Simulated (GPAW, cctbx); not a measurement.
## Si under hydrostatic strain (HSE06): the 111 structure factor

Question: how do the X-ray and electron structure factors of 111 follow the lattice constant, and does the bonding part keep its size?

Si (Fd-3m, 8 atoms in the cube) is run at 7 fixed lattice constants; settings at the smallest: HSE06, 500 eV, 5×5×5 k-points, Fermi–Dirac width 0.02 eV. All densities: GPAW, HSE06, all-electron density rebuilt from PAW with PBE cores, static atoms, no spin–orbit coupling; “free” means superposed spherical PBE atoms. The hybrid runs use crystal symmetry and one coarse mesh, with no separate check of either. F and V are absolute values.

| a (Å) | d (Å) | F free (e) | F crystal (e) | ΔF (e) | V free (V) | V crystal (V) | Δρ at the bond midpoint (e/Å³) |
| --- | --- | --- | --- | --- | --- | --- | --- |
| 5.2512 | 3.0318 | 59.04 | 60.12 | +1.08 | 5.864 | 5.550 | +0.23 |
| 5.3332 | 3.0791 | 59.38 | 60.41 | +1.03 | 5.678 | 5.382 | +0.22 |
| 5.4044 | 3.1202 | 59.66 | 60.65 | +0.99 | 5.522 | 5.242 | +0.21 |
| 5.5411 | 3.1992 | 60.20 | 61.11 | +0.91 | 5.237 | 4.986 | +0.19 |
| 5.6122 | 3.2402 | 60.48 | 61.34 | +0.87 | 5.096 | 4.860 | +0.19 |
| 5.6888 | 3.2844 | 60.77 | 61.59 | +0.82 | 4.949 | 4.728 | +0.18 |

**Problem.** Fit |V(111)| of the crystal against a and predict it at a = 5.4700 Å.

Take x = a − 5.5. Least squares by hand for |V| = A + B·x, n = 6: Σx = -0.16910, Σy = 30.7480, Σx² = 0.148787, Σxy = -1.1368. B = (nΣxy − ΣxΣy)/(nΣx² − (Σx)²) = -1.8765, A = (Σy − BΣx)/n = 5.0718. Residuals: +0.011, -0.003, -0.009, -0.009, -0.001, +0.010 V.

At x = -0.0300 the line gives 5.128 V.

A parabola through the same points has an x² coefficient of +0.4592 (r.m.s. residual 0.000, against 0.008 for the line) and gives 5.117 V.

The withheld run gives 5.117 V: the line misses by +0.011 and the parabola by 0.000 V, on a range of 0.822 V across the series. Its full row: a (Å) 5.4700, d (Å) 3.1581, F free (e) 59.93, F crystal (e) 60.88, ΔF (e) +0.95, V free (V) 5.382, V crystal (V) 5.117, Δρ at the bond midpoint (e/Å³) +0.20.

|V| falls by 0.103 V, or 2.0 %, for each per cent of expansion. The bonding part ΔF goes from +1.08 e at the smallest cell to +0.82 e at the largest, so it shrinks as the cell expands. In V it is worth -5.4 to -4.5 %.

Wall times in the study that this comes from, which may hold more runs than are used here (Si), on shared hosts:

| program | run | level | atoms | k-mesh | cutoff | hardware | runs | wall time |
| --- | --- | --- | --- | --- | --- | --- | --- | --- |
| GPAW | SCF and density | HSE06 | 2 | 5×5×5 | 500 eV | 4 MPI ranks of Arm Neoverse N1 | 5 | 4.7 to 10 min each |
| cctbx | structure factors | – | – | – | – | 1 thread of Arm Neoverse N1 | 5 | 0.96 to 1.1 s each |
| GPAW | SCF and density | HSE06 | 2 | 5×5×5 | 500 eV | 4 MPI ranks of Intel Xeon at 2.70GHz | 1 | 2.1 min |
| cctbx | structure factors | – | – | – | – | 1 thread of Intel Xeon at 2.70GHz | 1 | 0.33 s |
| GPAW | SCF and density | HSE06 | 2 | 5×5×5 | 500 eV | 4 MPI ranks of Intel Xeon at 2.50GHz (Skylake/Cascade Lake) | 1 | 10 min |
| cctbx | structure factors | – | – | – | – | 1 thread of Intel Xeon at 2.50GHz (Skylake/Cascade Lake) | 1 | 0.72 s |

Each time is that of one step. Some steps read the files of earlier runs, which need not all be listed here.
